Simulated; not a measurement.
## NiS2 monolayer (2H): heat capacity C_V against temperature, fitted and tested on a withheld row

System: NiS2 monolayer (2H), 1 Ni and 2 S in the cell. Cell as run: a = 3.405, b = 3.405, c = 30.000 Å, angles 90.0, 90.0, 120.0°, 3 atoms. From the study “Lattice dynamics of NiS2 monolayer (2H)”.

Method: DFT LDA, scalar-relativistic, plane waves, PAW. Settings shared by all rows: cutoff 420 eV, 18×18×1 k-mesh, 6×6×1 q-mesh, Methfessel-Paxton occupations, smearing width 0.15 eV. This run has no spin polarisation, although Ni can carry a moment. Values taken over the cell's volume include its vacuum. The program's warnings: eigensolver not converged. The phonon runs are without spin polarisation, although Ni often carries a moment. In a sheet or slab the interpolated bending branch near Γ is rough, since the rotational sum rule isn't imposed. A phonon run warned that its eigensolver left some bands unconverged in a pass. The starting cell was built on a prototype and not taken from a measurement. These are harmonic frequencies at zero temperature: anharmonic shifts, linewidths and thermal expansion are left out.

Harmonic thermodynamic functions per atom, from the density of states. Interpolated from a 6×6×1 q mesh.

The table, with one value held back:

```
temperature (K)  heat capacity C_V (J/mol-atom/K)
              0                              0.00
            100                             13.03
            200                             20.19
            300                             22.56
            400                             23.54
            500                             24.02
            600                             24.29
            700                                 ?
            800                             24.56
            900                             24.64
           1000                             24.70
```

Q: What heat capacity C_V should the row at temperature = 700 K hold? Fit a suitable law to the other rows.

**Law.** At high temperature the harmonic heat capacity approaches 3R as C_V = 3R (1 − Θ²/20T² + b/T⁴), a parabola in 1/T², with Θ the second-moment Debye temperature. Only rows above 0.85 × 3R are used. In symbols, C_V = c0 + c1 w + c2 w², w = 10⁴/T², with heat capacity C_V in J/mol-atom/K.

**Fit.** Least squares on 7 rows gives c0 = 24.9265, c1 = -23.4108 and c2 = 19.0471.

```
temperature (K)         w  computed     fit  computed − fit
            300   0.11111     22.56  22.560           0.000
            400    0.0625     23.54  23.538           0.002
            500      0.04     24.02  24.021          -0.001
            600  0.027778     24.29  24.291          -0.001
            800  0.015625     24.56  24.565          -0.005
            900  0.012346     24.64  24.640           0.000
           1000      0.01     24.70  24.694           0.006
```

The intercept, 24.93, stands against 3R = 24.94 J/(mol K). From the linear term, Θ = √(−20 × 10⁴ c1 / c0) = 433 K.

**Prediction.** At temperature = 700 K, w = 0.020408, so the law predicts 24.457 J/mol-atom/K. The computed value is 24.46 J/mol-atom/K, within one unit of its last digit of the prediction. The row lies between fitted rows, so this is an interpolation. The miss is of the size of the rounding of the printed values.

Cost of the run (DFPT phonons, LDA, NiS2, 3 atoms, k-mesh 18×18×1, cutoff 420 eV, q-mesh 6×6×1): 11 min of wall time on 8 threads of Arm Neoverse V1, shared host.

[Logs are printed without paths, hosts, clocks, repeated set-up lines and the standing remarks that a program may print on its own settings, such as how far it seeks lower states.]

[Hosts, paths, dates, database ids (printed as entryN), source tags and the programs' standing remarks are cut or masked in the printed files.]
